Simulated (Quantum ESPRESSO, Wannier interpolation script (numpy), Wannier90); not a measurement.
# Berry curvature and Hall response of 2H MoBr2 monolayer, part 2 of 3

How large a transverse current does the Berry curvature of 2H MoBr2 monolayer drive, and how does it follow the filling?

Quantum ESPRESSO and Wannier90; PBE with U = 1 eV on Mo, plane waves, spinors with spin–orbit coupling; Wannier interpolation.

So far. Step 3 (Relaxation): Over 3 geometries the lattice constant goes from 3.544 to 3.545 Å and the thickness between the outer atoms from 3.45 to 3.45 Å; the total force ends at 0.002 eV/Å. Step 4 (The state with spin–orbit coupling): The run ends ferromagnetic, in the typed pattern.

### Step 8. Wannier90

Level of this step: PBE+U plane-wave DFT on spinors with spin-orbit coupling, PseudoDojo norm-conserving fully relativistic potentials; Wannier functions (Wannier90).

The subspace is chosen for smoothness across the zone with the frozen states kept; with no localisation steps the functions are the projections of the trial orbitals on that subspace.

Input file w.win:

```
num_wann = 28
num_bands = 94
exclude_bands = 1-8
dis_win_max = 20.34
dis_froz_max = 3.45
dis_num_iter = 40
dis_conv_tol = 1e-7
dis_mix_ratio = 0.8
num_iter = 0
conv_tol = 1e-6
conv_window = 4
num_print_cycles = 50
guiding_centres = true
spinors = true
spn_formatted = true
write_u_matrices = true
begin projections
f=0.000000,0.000000,0.500000:s;d
f=0.333333,0.666667,0.604309:s;p
f=0.333333,0.666667,0.395691:s;p
end projections
begin unit_cell_cart
ang
 3.54451542 0.00000000 0.00000000
 -1.77225771 3.06964040 0.00000000
 0.00000000 0.00000000 16.55000000
end unit_cell_cart
begin atoms_frac
Mo 0.00000000 0.00000000 0.50000000
Br 0.33333333 0.66666667 0.60430917
Br 0.33333333 0.66666667 0.39569083
end atoms_frac
mp_grid = 5 5 1
begin kpoints
 0.0000000000 0.0000000000 0.0000000000
 0.0000000000 0.2000000000 0.0000000000
 0.0000000000 0.4000000000 0.0000000000
 ... (the rest of the uniform mesh)
end kpoints
```

The run is started by

```sh
$ OMP_NUM_THREADS=1 mpirun -n 4 wannier90.x w > wannier90.out
```

Log:

```text
[excerpt: banners, tables of k-points and intermediate centres left out]
                                    SYSTEM
                                    ------
                              Lattice Vectors (Ang)
                    a_1     3.544515   0.000000   0.000000
                    a_2    -1.772258   3.069640   0.000000
                    a_3     0.000000   0.000000  16.550000
                   Unit Cell Volume:     180.07042  (Ang^3)
                        Reciprocal-Space Vectors (Ang^-1)
                    b_1     1.772650   1.023440  -0.000000
                    b_2     0.000000   2.046880   0.000000
                    b_3     0.000000  -0.000000   0.379649
 *----------------------------------------------------------------------------*
 |   Site       Fractional Coordinate          Cartesian Coordinate (Ang)     |
 +----------------------------------------------------------------------------+
 | mo   1   0.00000   0.00000   0.50000   |    0.00000   0.00000   8.27500    |
 | br   1   0.33333   0.66667   0.60431   |   -0.00000   2.04643  10.00132    |
 | br   2   0.33333   0.66667   0.39569   |   -0.00000   2.04643   6.54868    |
 *----------------------------------------------------------------------------*
                                ------------
[... cut ...]
  WF centre and spread   10  ( -0.000004, -0.101033,  8.275000 )     1.69945314
  WF centre and spread   11  ( -0.000000,  0.068763,  8.275000 )     1.42056824
  WF centre and spread   12  ( -0.000003,  0.101681,  8.275000 )     1.69960798
  WF centre and spread   13  ( -0.000016,  2.046436,  9.995526 )     0.94417433
  WF centre and spread   14  ( -0.000016,  2.046436,  9.995017 )     0.95048143
  WF centre and spread   15  ( -0.000002,  2.046428, 10.000264 )     1.69358846
  WF centre and spread   16  ( -0.000005,  2.046430,  9.999990 )     1.66145056
  WF centre and spread   17  (  0.000015,  2.046596,  9.987370 )     1.54930232
  WF centre and spread   18  (  0.000013,  2.047197,  9.997440 )     1.55251548
  WF centre and spread   19  ( -0.000000,  2.046244,  9.987372 )     1.54930106
  WF centre and spread   20  ( -0.000001,  2.045610,  9.997444 )     1.55250713
  WF centre and spread   21  ( -0.000016,  2.046436,  6.554474 )     0.94417432
  WF centre and spread   22  ( -0.000016,  2.046436,  6.554983 )     0.95048144
  WF centre and spread   23  ( -0.000002,  2.046428,  6.549736 )     1.69358846
  WF centre and spread   24  ( -0.000005,  2.046430,  6.550010 )     1.66145057
  WF centre and spread   25  (  0.000015,  2.046596,  6.562630 )     1.54930231
  WF centre and spread   26  (  0.000013,  2.047197,  6.552560 )     1.55251550
  WF centre and spread   27  ( -0.000000,  2.046244,  6.562628 )     1.54930105
  WF centre and spread   28  ( -0.000001,  2.045610,  6.552556 )     1.55250715
  Sum of centres and spreads ( -0.000194, 32.743792,231.700000 )    43.68966948
         Spreads (Ang^2)       Omega I      =    34.504875703
        ================       Omega D      =     0.053309460
                               Omega OD     =     9.131484273
    Final Spread (Ang^2)       Omega Total  =    43.689669437
 Writing checkpoint file w.chk... done
 *---------------------------------------------------------------------------*
 |                               PLOTTING                                    |
 *---------------------------------------------------------------------------*
 *===========================================================================*
 *===========================================================================*
 All done: wannier90 exiting
```

Wannier90's subspace iteration was stopped at its cap, which is common practice; the check of the interpolation is the first test of the model.

Read from the output:

* gauge-invariant spread: 34.50 Å²
* diagonal spread: 0.05331 Å²
* off-diagonal spread: 9.131 Å²
* total spread: 43.69 Å²

### Step 9. Check of the interpolation

Before any sum the model is held against the path.

Input file w.win:

```
(the same file with)
geninterp = true
```

The run is started by

```sh
$ OMP_NUM_THREADS=1 postw90.x w > geninterp.out
```

Log:

```text
[excerpt: banners, tables of k-points and intermediate centres left out]
                                    SYSTEM
                                    ------
                              Lattice Vectors (Ang)
                    a_1     3.544515   0.000000   0.000000
                    a_2    -1.772258   3.069640   0.000000
                    a_3     0.000000   0.000000  16.550000
                   Unit Cell Volume:     180.07042  (Ang^3)
                        Reciprocal-Space Vectors (Ang^-1)
                    b_1     1.772650   1.023440  -0.000000
                    b_2     0.000000   2.046880   0.000000
                    b_3     0.000000  -0.000000   0.379649
 *----------------------------------------------------------------------------*
 |   Site       Fractional Coordinate          Cartesian Coordinate (Ang)     |
 +----------------------------------------------------------------------------+
 | mo   1   0.00000   0.00000   0.50000   |    0.00000   0.00000   8.27500    |
 | br   1   0.33333   0.66667   0.60431   |   -0.00000   2.04643  10.00132    |
 | br   2   0.33333   0.66667   0.39569   |   -0.00000   2.04643   6.54868    |
 *----------------------------------------------------------------------------*
 *-------------------------------- POSTW90 -----------------------------------*
 |  Number of Wannier Functions               :                28             |
 |  Number of electrons per state             :                 1             |
 |  Scissor shift applied to conduction bands :             0.000             |
 |  Number of valence bands                   :       not defined             |
 |  Fermi energy (eV)                         :             0.000             |
 |  Output verbosity (1=low, 5=high)          :                 1             |
[... cut ...]
 *----------------------------------------------------------------------------*
 *----------------------------------------------------------------------------*
 *------------------------Generic Band Interpolation--------------------------*
 |  Compute Properties at given k-points      :                 T             |
 |  Calculate band gradients                  :                 F             |
 |  Write data into a single file             :                 T             |
 *----------------------------------------------------------------------------*
 *---------------------------------- K-MESH ----------------------------------*
 +----------------------------------------------------------------------------+
 |                    Distance to Nearest-Neighbour Shells                    |
 |                    ------------------------------------                    |
 |          Shell             Distance (Ang^-1)          Multiplicity         |
 |          -----             -----------------          ------------         |
 +----------------------------------------------------------------------------+
 | The b-vectors are chosen automatically                                     |
 | The following shells are used:                       1,  2                 |
 +----------------------------------------------------------------------------+
 |                        Shell   # Nearest-Neighbours                        |
 |                        -----   --------------------                        |
 |                          1               2                                 |
 |                          2               6                                 |
 +----------------------------------------------------------------------------+
 | Completeness relation is fully satisfied [Eq. (B1), PRB 56, 12847 (1997)]  |
 +----------------------------------------------------------------------------+
 |                  b_k Vectors (Ang^-1) and Weights (Ang^2)                  |
 |                  ----------------------------------------                  |
 |            No.         b_k(x)      b_k(y)      b_k(z)        w_b           |
 |            ---        --------------------------------     --------        |
 +----------------------------------------------------------------------------+
 |                           b_k Directions (Ang^-1)                          |
 |                           -----------------------                          |
 |            No.           x           y           z                         |
 |            ---        --------------------------------                     |
 +----------------------------------------------------------------------------+
 Reading restart information from file w.chk :
 written on   at 23:32:58 ... done
 *---------------------------------------------------------------------------*
 |                      Generic Band Interpolation routines                  |
 *---------------------------------------------------------------------------*
 |                                All done.                                  |
 *---------------------------------------------------------------------------*
 *===========================================================================*
 *===========================================================================*
 All done: postw90 exiting
```

Wannier model against the run's bands. Electronic bands along the path, in eV, zero at the Fermi level; # counts the bands kept:

```tsv
point	#11	#12	#13	#14	#15	#16	#17	#18
Γ	-2.23	-0.79	-0.52	-0.47	-0.10	0.12	0.77	0.93
halfway	-2.61	-1.04	-0.66	-0.59	0.18	0.67	0.89	1.01
M	-2.49	-1.08	-0.45	-0.28	0.83	1.00	1.49	1.61
halfway	-2.20	-0.74	-0.67	-0.08	0.75	1.05	1.20	1.60
K	-1.83	-1.03	-0.26	0.14	0.58	0.85	1.29	1.44
halfway	-2.56	-0.97	-0.79	-0.44	0.24	0.75	0.85	0.99
Γ	-2.23	-0.79	-0.52	-0.47	-0.10	0.12	0.77	0.93
```

The same for DFT:

```tsv
point	#11	#12	#13	#14	#15	#16	#17	#18
Γ	-2.23	-0.79	-0.52	-0.47	-0.10	0.12	0.77	0.93
M	-2.55	-1.18	-0.44	-0.26	0.83	1.04	1.53	1.60
K	-1.82	-1.06	-0.24	0.16	0.54	0.80	1.30	1.44
Γ	-2.23	-0.79	-0.52	-0.47	-0.10	0.12	0.77	0.93
```

Numbers from this step:

| Property | Result |
| --- | --- |
| miss along the path near the Fermi energy, r.m.s. | 0.0195 eV |
| miss along the path near the Fermi energy, largest | 0.095 eV |

(Part 2 of 3 ends here.)

[Logs and program files are shortened in this print: banners, set-up blocks, solver, clock and traceback lines can be left out without a mark of their own.]

[Logs are printed without paths, hosts, clocks, repeated set-up lines and the standing remarks that a program may print on its own settings, such as how far it seeks lower states.]

[Hosts, paths, dates, database ids (printed as entryN), source tags and the programs' standing remarks are cut or masked in the printed files.]

[Where a cell is said to come from a database of computed structures, the database is the Materials Project.]

[Lattice constants of own cells that a recipe calls measured were typed without a cited source.]

[This study's Quantum ESPRESSO runs used version 7.5.]
